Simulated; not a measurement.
## Cl on Nb(110): change of the work function

How does Cl on the hollow site change the work function of Nb(110) as the layer fills?

Method: plane-wave DFT, PBE, built-in PAW.

Most raw output is cut from this account.

### Step 1. Starting point

The cell holds 4 atoms: 4 Nb. Cell: a = 2.858 Å, b = 2.858 Å, c = 25.000 Å, α = 90.0°, β = 90.0°, γ = 70.5°. Vacuum lies along c.

### Step 2. The clean slab

The bare slab comes first, as the zero from which every change is counted. The two lowest layers are held at bulk places and the upper ones relax. The dipole correction removes the false field that a one-sided slab makes across the periodic vacuum, so each face gets a flat vacuum level of its own.

Input file input.yaml:

```yaml
crystal:
  lattice:
    - [2.3334523779, -1.65, 0.0]
    - [2.3334523779, 1.65, 0.0]
    - [0.0, 0.0, 25.0003571337]
  atoms:
    - { symbol: Nb, position: [0.0, 0.0, 0.3599948573] }
    - { symbol: Nb, position: [0.5, 0.5, 0.4533316191] }
    - { symbol: Nb, position: [0.0, 0.0, 0.5466683809] }
    - { symbol: Nb, position: [0.5, 0.5, 0.6400051427] }
kpoints:
  mp_grid: { grid: [12, 12, 1] }
hamiltonian:
  xc: pbe
scf:
  occupations: { method: fermi_dirac, width: 0.1 }
  convergence: { dr2_threshold: 1.0e-08 }
efield:
  axis: 3
  dipole_correction: true
  ramp_position: 0.97
  ramp_width: 0.06
relax:
  f_tol: 0.02
  max_steps: 60
  constraints: [{ sites: [0, 1] }]
output:
  write_potential: true
  write_density: true
  volumetric_format: npy
```

Run with:

```console
> dft run input.yaml --threads 4 --pin off --max-ram 16384MiB --backend cpu --events-out ev --progress --plain --runs-dir out
```

Wall time 18 s (4 threads of Arm Neoverse V1, shared host); peak memory 0.56 GiB; 68 s of CPU time.

Step by step:

| step | energy less that of the first step (eV) | largest force component (eV/Å) |
| --- | --- | --- |
| 1 | 0.0000 | 0.3894 |
| 2 | 0.0061 | 0.5460 |
| 3 | -0.0148 | 0.0045 |

Relaxation step 2 was tried and not accepted.

Forces are held to the 4 operations that the run works with; a distortion that breaks them can't arise in this run.

The atoms that moved most (Å):

| atom | dx | dy | dz | length |
| --- | --- | --- | --- | --- |
| Nb4 | 0.000 | 0.000 | -0.054 | 0.054 |
| Nb3 | 0.000 | 0.000 | 0.029 | 0.029 |

The relaxed structure:

```cif
data_structure
_symmetry_space_group_name_H-M 'P 1'
_symmetry_Int_Tables_number 1
_cell_length_a 2.8579
_cell_length_b 2.8579
_cell_length_c 25.0004
_cell_angle_alpha 90.000
_cell_angle_beta 90.000
_cell_angle_gamma 70.529
_cell_volume 192.51
loop_
_atom_site_label
_atom_site_type_symbol
_atom_site_fract_x
_atom_site_fract_y
_atom_site_fract_z
_atom_site_occupancy
Nb1 Nb 0.00000 0.00000 0.35999 1
Nb2 Nb 0.50000 0.50000 0.45333 1
Nb3 Nb 0.00000 0.00000 0.54784 1
Nb4 Nb 0.50000 0.50000 0.63786 1
```

Numbers from this step:

```yaml
energy_at_zero_smearing: -18207.1363 eV
work_function_upper_face: 4.492 eV
work_function_lower_face: 4.529 eV
dipole_along_the_normal: 0.001540 e·Å
step_between_the_vacuum_levels: -0.03620 eV
```

Running mean over 2.333 Å of the planar mean; the ramp of the sawtooth is left out. Table of electron's electrostatic potential energy less the Fermi level by z:

| z (Å) | electron's electrostatic potential energy less the Fermi level (eV) |
| --- | --- |
| 3.5 | 4.53 |
| 4.0 | 4.53 |
| 4.5 | 4.52 |
| 5.0 | 4.51 |
| 5.5 | 4.47 |
| 6.0 | 4.34 |
| 6.5 | 3.95 |
| 7.0 | 2.78 |
| 7.5 | -0.525 |
| 8.0 | -5.88 |
| 8.5 | -9.88 |
| 9.0 | -11.0 |
| 9.5 | -11.1 |
| 10.0 | -11.0 |
| 10.5 | -10.9 |
| 11.0 | -10.9 |
| 11.5 | -10.9 |
| 12.0 | -10.8 |
| 12.5 | -10.6 |
| 13.0 | -10.7 |
| 13.5 | -10.9 |
| 14.0 | -11.2 |
| 14.5 | -11.7 |
| 15.0 | -11.8 |
| 15.5 | -11.5 |
| 16.0 | -11.1 |
| 16.5 | -9.62 |
| 17.0 | -5.33 |
| 17.5 | -0.0576 |
| 18.0 | 2.95 |
| 18.5 | 3.98 |
| 19.0 | 4.33 |
| 19.5 | 4.44 |
| 20.0 | 4.48 |
| 20.5 | 4.49 |
| 21.0 | 4.49 |
| 21.5 | 4.49 |

The relaxation took 3 steps and lowered the energy by 0.015 eV; the largest force on the free atoms ends at 0.0045 eV/Å.

The work function of the upper face is 4.49 eV.

### Step 3. The covered slab, k-mesh 4×4×1, coverage 0.111 ML

System of this step: Cl/Nb(110). The cell holds 37 atoms: 36 Nb and 1 Cl. Cell: a = 8.574 Å, b = 8.574 Å, c = 27.180 Å, α = 90.0°, β = 90.0°, γ = 70.5°. Vacuum lies along c.

The clean slab as it ended is repeated in the plane and the adsorbate is set on one face; the cell's size fixes the coverage, and the k-mesh shrinks with it to keep the sampling density about even. Adsorbate and upper layers relax, since the dipole depends on the height.

Input file input.yaml:

```yaml
crystal:
  lattice:
    - [7.0003571337, -4.95, 0.0]
    - [7.0003571337, 4.95, 0.0]
    - [0.0, 0.0, 27.1801741316]
  atoms:
    - { symbol: Nb, position: [0.0, 0.0, 0.3311237064] }
    - { symbol: Nb, position: [0.1666666667, 0.1666666667, 0.4169749731] }
    - { symbol: Nb, position: [0.0, 0.0, 0.5038996191] }
    - { symbol: Nb, position: [0.1666666667, 0.1666666667, 0.5867006663] }
    - { symbol: Nb, position: [0.0, 0.3333333333, 0.3311237064] }
    - { symbol: Nb, position: [0.1666666667, 0.5, 0.4169749731] }
    - { symbol: Nb, position: [0.0, 0.3333333333, 0.5038996191] }
    - { symbol: Nb, position: [0.1666666667, 0.5, 0.5867006663] }
[... 25 atom lines left out ...]
    - { symbol: Nb, position: [0.8333333333, 0.8333333333, 0.4169749731] }
    - { symbol: Nb, position: [0.6666666667, 0.6666666667, 0.5038996191] }
    - { symbol: Nb, position: [0.8333333333, 0.8333333333, 0.5867006663] }
    - { symbol: Cl, position: [0.28, 0.28, 0.6688762936] }
kpoints:
  mp_grid: { grid: [4, 4, 1] }
hamiltonian:
  xc: pbe
scf:
  occupations: { method: fermi_dirac, width: 0.1 }
  convergence: { dr2_threshold: 1.0e-08 }
efield:
  axis: 3
  dipole_correction: true
  ramp_position: 0.97
  ramp_width: 0.06
relax:
  f_tol: 0.02
  max_steps: 60
  constraints:
    - { sites: [0, 1, 4, 5, 8, 9, 12, 13, 16, 17, 20, 21, 24, 25, 28, 29, 32, 33] }
output:
  write_potential: true
  write_density: true
  volumetric_format: npy
```

Wall time 18 min (4 threads); peak memory 9.6 GiB.

This run has no spin polarisation although its electron count is odd.

Step by step:

| step | energy less that of the first step (eV) | largest force component (eV/Å) |
| --- | --- | --- |
| 1 | 0.0000 | 1.4179 |
| 2 | -0.3135 | 0.4889 |
| 3 | -0.4013 | 0.2502 |
| 4 | -0.4145 | 0.0930 |
| 5 | -0.4166 | 0.1046 |
| 6 | -0.4196 | 0.0250 |
| 7 | -0.4198 | 0.0102 |

The run keeps the 2 symmetry operations that it works with, so distortions that break them were not tested.

The atoms that moved most (Å):

| atom | dx | dy | dz | length |
| --- | --- | --- | --- | --- |
| Cl37 | 0.253 | 0.000 | -0.344 | 0.427 |
| Nb4 | -0.094 | 0.000 | 0.049 | 0.106 |
| Nb20 | 0.093 | 0.000 | -0.008 | 0.093 |
| Nb16 | 0.009 | -0.061 | 0.048 | 0.078 |
| Nb8 | 0.009 | 0.061 | 0.048 | 0.078 |
| Nb19 | -0.006 | 0.000 | 0.049 | 0.049 |
| Nb11 | 0.007 | 0.010 | -0.040 | 0.042 |
| Nb27 | 0.007 | -0.010 | -0.040 | 0.042 |

The relaxed structure:

```
Nb Cl
1.0
     7.00036   -4.95000    0.00000
     7.00036    4.95000    0.00000
     0.00000    0.00000   27.18017
Nb Cl
36 1
Direct
  0.00000 0.00000 0.33112
  0.16667 0.16667 0.41697
  0.99942 0.99942 0.50322
  0.15995 0.15995 0.58852
  0.00000 0.33333 0.33112
  0.16667 0.50000 0.41697
  0.99993 0.33228 0.50434
  0.16116 0.50682 0.58848
  0.00000 0.66667 0.33112
  0.16667 0.83333 0.41697
  0.99953 0.66819 0.50243
  0.16333 0.83123 0.58687
  0.33333 0.00000 0.33112
  0.50000 0.16667 0.41697
  0.33228 0.99993 0.50434
  0.50682 0.16116 0.58848
  0.33333 0.33333 0.33112
  0.50000 0.50000 0.41697
  0.33290 0.33290 0.50570
  0.50662 0.50662 0.58639
  0.33333 0.66667 0.33112
  0.50000 0.83333 0.41697
  0.33385 0.66617 0.50421
  0.50169 0.83538 0.58584
  0.66667 0.00000 0.33112
  0.83333 0.16667 0.41697
  0.66819 0.99953 0.50243
  0.83123 0.16333 0.58687
  0.66667 0.33333 0.33112
  0.83333 0.50000 0.41697
  0.66617 0.33385 0.50421
  0.83538 0.50169 0.58584
  0.66667 0.66667 0.33112
  0.83333 0.83333 0.41697
  0.66745 0.66745 0.50317
  0.83404 0.83404 0.58627
  0.29804 0.29804 0.65622
```

This step gave:

```
energy at zero smearing        : -164946.8683 eV
work function, upper face      : 4.398 eV
work function, lower face      : 4.527 eV
dipole along the normal        : 0.04943 e·Å
step between the vacuum levels : -0.1291 eV
```

Running mean over 2.333 Å of the planar mean; the ramp of the sawtooth is left out. Table of electron's electrostatic potential energy less the Fermi level by z:

z (Å), electron's electrostatic potential energy less the Fermi level (eV) and a bar from the least value:
```
        4        4.5 ##############################
        5        4.5 ##############################
        6        4.3 ##############################
        7        2.8 ###########################
        8       -5.9 ###########
        9      -11.0 #
       10      -11.0 #
       11      -10.9 #
       12      -10.8 ##
       13      -10.8 ##
       14      -11.1 #
       15      -11.7 
       16      -11.2 #
       17       -6.2 ##########
       18        2.0 #########################
       19        3.8 #############################
       20        4.4 ##############################
       21        4.4 ##############################
       22        4.4 ##############################
       23        4.4 ##############################
       24        4.4 ##############################
```

The relaxation took 7 steps and lowered the energy by 0.42 eV; the largest force on the free atoms ends at 0.010 eV/Å.

The covered face has 4.40 eV, -0.09 eV against the clean one; the bare back face has moved by -0.00 eV, a measure of how thin the slab is.

### Step 4. Adsorbate added, k-mesh 6×6×1, coverage 0.25 ML

System of this step: Cl/Nb(110). The cell holds 17 atoms: 16 Nb and 1 Cl. Cell: a = 5.716 Å, b = 5.716 Å, c = 27.180 Å, α = 90.0°, β = 90.0°, γ = 70.5°. Vacuum lies along c.

Another coverage, to see how the dipoles act on each other as their distance changes.

Input file input.yaml:

```yaml
crystal:
  lattice:
    - [4.6669047558, -3.3, 0.0]
    - [4.6669047558, 3.3, 0.0]
    - [0.0, 0.0, 27.1801741316]
  atoms:
    - { symbol: Nb, position: [0.0, 0.0, 0.3311237064] }
    - { symbol: Nb, position: [0.25, 0.25, 0.4169749731] }
    - { symbol: Nb, position: [0.0, 0.0, 0.5038996191] }
    - { symbol: Nb, position: [0.25, 0.25, 0.5867006663] }
    - { symbol: Nb, position: [0.0, 0.5, 0.3311237064] }
    - { symbol: Nb, position: [0.25, 0.75, 0.4169749731] }
    - { symbol: Nb, position: [0.0, 0.5, 0.5038996191] }
    - { symbol: Nb, position: [0.25, 0.75, 0.5867006663] }
    - { symbol: Nb, position: [0.5, 0.0, 0.3311237064] }
    - { symbol: Nb, position: [0.75, 0.25, 0.4169749731] }
    - { symbol: Nb, position: [0.5, 0.0, 0.5038996191] }
    - { symbol: Nb, position: [0.75, 0.25, 0.5867006663] }
    - { symbol: Nb, position: [0.5, 0.5, 0.3311237064] }
    - { symbol: Nb, position: [0.75, 0.75, 0.4169749731] }
    - { symbol: Nb, position: [0.5, 0.5, 0.5038996191] }
    - { symbol: Nb, position: [0.75, 0.75, 0.5867006663] }
    - { symbol: Cl, position: [0.42, 0.42, 0.6688762936] }
kpoints:
  mp_grid: { grid: [6, 6, 1] }
hamiltonian:
  xc: pbe
scf:
  occupations: { method: fermi_dirac, width: 0.1 }
  convergence: { dr2_threshold: 1.0e-08 }
efield:
  axis: 3
  dipole_correction: true
  ramp_position: 0.97
  ramp_width: 0.06
relax:
  f_tol: 0.02
  max_steps: 60
  constraints: [{ sites: [0, 1, 4, 5, 8, 9, 12, 13] }]
output:
  dos: { projected: true, e_range: [-8, 4] }
  write_potential: true
  write_density: true
  volumetric_format: npy
  elf: true
```

Run time: 5.4 min. Hardware: 4 threads; peak memory 3 GiB.

The steps of the relaxation:

| step | energy less that of the first step (eV) | largest force component (eV/Å) |
| --- | --- | --- |
| 1 | 0.0000 | 1.4621 |
| 2 | -0.3683 | 0.6663 |
| 3 | -0.4355 | 0.2751 |
| 4 | -0.4490 | 0.1563 |
| 5 | -0.4575 | 0.1457 |
| 6 | -0.4616 | 0.0274 |
| 7 | -0.4618 | 0.0063 |

The run keeps the 2 symmetry operations that it works with, so distortions that break them were not tested.

The atoms that moved most (Å):

| atom | dx | dy | dz | length |
| --- | --- | --- | --- | --- |
| Cl17 | 0.316 | 0.000 | -0.343 | 0.467 |
| Nb8 | 0.006 | 0.082 | 0.058 | 0.101 |
| Nb12 | 0.006 | -0.082 | 0.058 | 0.101 |
| Nb16 | 0.055 | 0.000 | -0.045 | 0.071 |
| Nb4 | -0.062 | 0.000 | 0.031 | 0.069 |
| Nb3 | 0.003 | 0.000 | -0.062 | 0.062 |
| Nb15 | -0.003 | 0.000 | 0.032 | 0.032 |

The relaxed structure:

```
Nb Cl
1.0
     4.66690   -3.30000    0.00000
     4.66690    3.30000    0.00000
     0.00000    0.00000   27.18017
Nb Cl
16 1
Cartesian
  0.0000 0.0000 9.0000
  2.3335 0.0000 11.3335
  0.0027 0.0000 13.6340
  2.2719 0.0000 15.9771
  2.3335 1.6500 9.0000
  4.6669 1.6500 11.3335
  2.3335 1.6521 13.6965
  4.6727 1.7318 16.0050
  2.3335 -1.6500 9.0000
  4.6669 -1.6500 11.3335
  2.3335 -1.6521 13.6965
  4.6727 -1.7318 16.0050
  4.6669 0.0000 9.0000
  7.0004 0.0000 11.3335
  4.6644 0.0000 13.7284
  7.0549 0.0000 15.9015
  4.2367 0.0000 17.8372
```

This step gave:

```yaml
energy_at_zero_smearing: -73911.2392 eV
work_function_upper_face: 4.279 eV
work_function_lower_face: 4.525 eV
dipole_along_the_normal: 0.04184 e·Å
step_between_the_vacuum_levels: -0.2458 eV
```

The density of states has structure finer than the step of the table below, so its rows give means over 0.25 eV, whole bins alone (the curve runs from -8 to 1.5 eV). Peaks (eV: height): -5.440: 29.5, -1.470: 48.0, -1.380: 42.6, -1.320: 40.8, -1.050: 29.7, -0.360: 35.1, -0.210: 29.5.

The density of states by energy, zero at the Fermi level; means over each step:

| energy (eV) | density of states (states/eV a cell) |
| --- | --- |
| -6.25 | 0 |
| -6.00 | 3.03 |
| -5.75 | 8.79 |
| -5.50 | 13.4 |
| -5.25 | 0.920 |
| -5.00 | 1.00 |
| -4.75 | 1.12 |
| -4.50 | 1.22 |
| -4.25 | 2.47 |
| -4.00 | 2.71 |
| -3.75 | 3.48 |
| -3.50 | 7.52 |
| -3.25 | 18.1 |
| -3.00 | 16.2 |
| -2.75 | 21.5 |
| -2.50 | 23.7 |
| -2.25 | 19.4 |
| -2.00 | 15.0 |
| -1.75 | 11.9 |
| -1.50 | 32.1 |
| -1.25 | 30.0 |
| -1.00 | 23.2 |
| -0.75 | 21.7 |
| -0.50 | 28.1 |
| -0.25 | 25.9 |
| 0.00 | 21.3 |
| 0.25 | 17.9 |
| 0.50 | 11.8 |
| 0.75 | 12.0 |
| 1.00 | 12.6 |
| 1.25 | 14.8 |

Projected DOS per atom over height of the atomic layer and energy from the Fermi level. Layers: Nb4 Nb4 Nb4 Nb4 Cl from below.

Values in states/eV, 22 rows by 5 columns, each cell a mean:
```
1.1 0.6 0.6 1.1 0.2
0.9 0.5 0.5 0.9 0.1
1.1 0.5 0.5 0.9 0.1
1.5 1.2 1.1 1.4 0.1
2.3 1.4 1.4 1.6 0.1
1.6 1.2 1.2 1.5 0.1
1.9 2.0 1.8 1.7 0.1
0.9 1.1 1.2 1.0 0.1
1.1 1.0 1.1 1.2 0.3
1.4 1.5 1.5 1.4 0.2
0.8 1.3 1.3 0.7 0.1
0.5 0.8 0.8 0.4 0.1
0.2 0.2 0.2 0.1 0.1
0.1 0.2 0.1 0.1 0.1
0.0 0.1 0.1 0.0 0.1
0.0 0.1 0.1 0.0 0.4
0.0 0.0 0.0 0.5 8.8
0.0 0.0 0.0 0.1 1.7
0.0 0.0 0.0 0.0 0.0
0.0 0.0 0.0 0.0 0.0
0.0 0.0 0.0 0.0 0.0
0.0 0.0 0.0 0.0 0.0
```
Columns: height of the atomic layer (Å) from 9 to 17.8 (not evenly spaced); rows upwards: energy from the Fermi level (eV) from -7.96 to 1.45.

Electrostatic potential energy in the ca plane at fractional y = 0.000, with atoms of Nb within 0.2 Å of it. With pseudopotentials it is smooth inside the atoms' cores, unlike the true potential.

Values in eV, 8 rows by 16 columns, each cell a mean:
```
-50  -2   4   2 -40 -34   3   3   6   8   8   8   8   8   8   8
 -4   4   2   4  -2  -1   4   1   6   8   8   8   8   8   8   8
-13   3   2   4  -8  -8   3   2   6   8   8   8   8   8   8   8
-60  -4   5   3 -45 -46   2   4   7   8   8   8   8   8   8   8
-51  -2   4   3 -37 -38   3   4   6   8   8   8   8   8   8   8
 -4   4   2   4  -1  -1   4   1   5   8   8   8   8   8   8   8
-13   3   2   4  -9  -7   4   1   6   8   8   8   8   8   8   8
-59  -4   5   2 -48 -42   3   4   7   8   8   8   8   8   8   8
```
Columns run along c (16.0 Å, from fractional 0.33 to 0.92 of the cell; values clipped at the 3rd and 97th percentile), rows up along a (5.7 Å). Atoms in or near the plane, at fractional coordinates: Nb at (0.33, 0.00), Nb at (0.50, 0.00), Nb at (0.33, 0.50), Nb at (0.50, 0.50).

Valence density in the ca plane at fractional y = 0.000, with atoms of Nb within 0.2 Å of it. It is the smooth field of the valence electrons, not physical close to the nuclei.

Values in e/Å³, 8 rows by 16 columns, each cell a mean:
```
3.4 0.4 0.2 0.3 2.6 2.2 0.3 0.3 0.1 0.0 0.0 0.0 0.0 0.0 0.0 0.0
0.5 0.2 0.3 0.2 0.4 0.4 0.3 0.3 0.1 0.0 0.0 0.0 0.0 0.0 0.0 0.0
0.9 0.3 0.3 0.2 0.6 0.7 0.3 0.3 0.1 0.0 0.0 0.0 0.0 0.0 0.0 0.0
4.2 0.5 0.2 0.3 3.1 3.1 0.3 0.2 0.1 0.0 0.0 0.0 0.0 0.0 0.0 0.0
3.4 0.4 0.2 0.2 2.4 2.5 0.3 0.2 0.1 0.0 0.0 0.0 0.0 0.0 0.0 0.0
0.5 0.2 0.3 0.2 0.4 0.4 0.3 0.3 0.1 0.0 0.0 0.0 0.0 0.0 0.0 0.0
0.9 0.3 0.3 0.2 0.7 0.6 0.3 0.3 0.1 0.0 0.0 0.0 0.0 0.0 0.0 0.0
4.1 0.5 0.2 0.3 3.3 2.8 0.3 0.2 0.1 0.0 0.0 0.0 0.0 0.0 0.0 0.0
```
Columns run along c (16.0 Å, from fractional 0.33 to 0.92 of the cell), rows up along a (5.7 Å). Atoms in or near the plane, at fractional coordinates: Nb at (0.33, 0.00), Nb at (0.50, 0.00), Nb at (0.33, 0.50), Nb at (0.50, 0.50).

ELF in the ca plane at fractional y = 0.000, with atoms of Nb within 0.2 Å of it. It is the smooth field of the valence electrons, not physical close to the nuclei.

Ten even steps from '0' (0.00) to '9' (0.73), each cell a mean:
```
78944654543797983565456765310000000000000000
99535543453389843554345654210000000000000000
44345433455334335654444543100000000000000000
33466433467533346643344432100000000000000000
44345533455334334543344431000000000000000000
99535543453379852443345531000000000000000000
68944654553697893454456531000000000000000000
46954654553794694455556642000000000000000000
99734644453599973454445542000000000000000000
76435533454346633553345542100000000000000000
33456433466433336654344543100000000000000000
33456433466433346654444543200000000000000000
76435533454357533654445554210000000000000000
99734644552599963564446665310000000000000000
36954654543883793575456775310000000000000000
```
Columns run along c (16.0 Å, from fractional 0.33 to 0.92 of the cell), rows up along a (5.7 Å). Atoms in or near the plane, at fractional coordinates: Nb at (0.33, 0.00), Nb at (0.50, 0.00), Nb at (0.33, 0.50), Nb at (0.50, 0.50).

The relaxation took 7 steps and lowered the energy by 0.46 eV; the largest force on the free atoms ends at 0.0063 eV/Å.

By hand: a sheet of dipoles makes a step −p/(ε₀A) in the electron's potential. With e/ε₀ = 180.95 V·Å, p = 0.04184 e·Å and A = 30.80 Å², that is −180.95 × (0.04184) / 30.80 = -0.246 eV, and the two vacuum levels of the run differ by -0.246 eV.

The covered face has 4.28 eV, -0.21 eV against the clean one; the bare back face has moved by -0.00 eV, a measure of how thin the slab is.

(Continued in part 2 of 2.)

[Logs are printed without paths, hosts, clocks, repeated set-up lines and the standing remarks that a program may print on its own settings, such as how far it seeks lower states.]

[Hosts, paths, dates, database ids (printed as entryN), source tags and the programs' standing remarks are cut or masked in the printed files.]

[Maps of the electrostatic potential energy from the program leave out the sawtooth potential of an applied field or a dipole correction, so their vacuum need not be flat; planar profiles and work functions include it.]

[The density of states shown here was stored with 400 of the rows of the run's finer table, so its peaks can read low, often by over a quarter, or be missed, and its means over a window can be off by a tenth or more.]
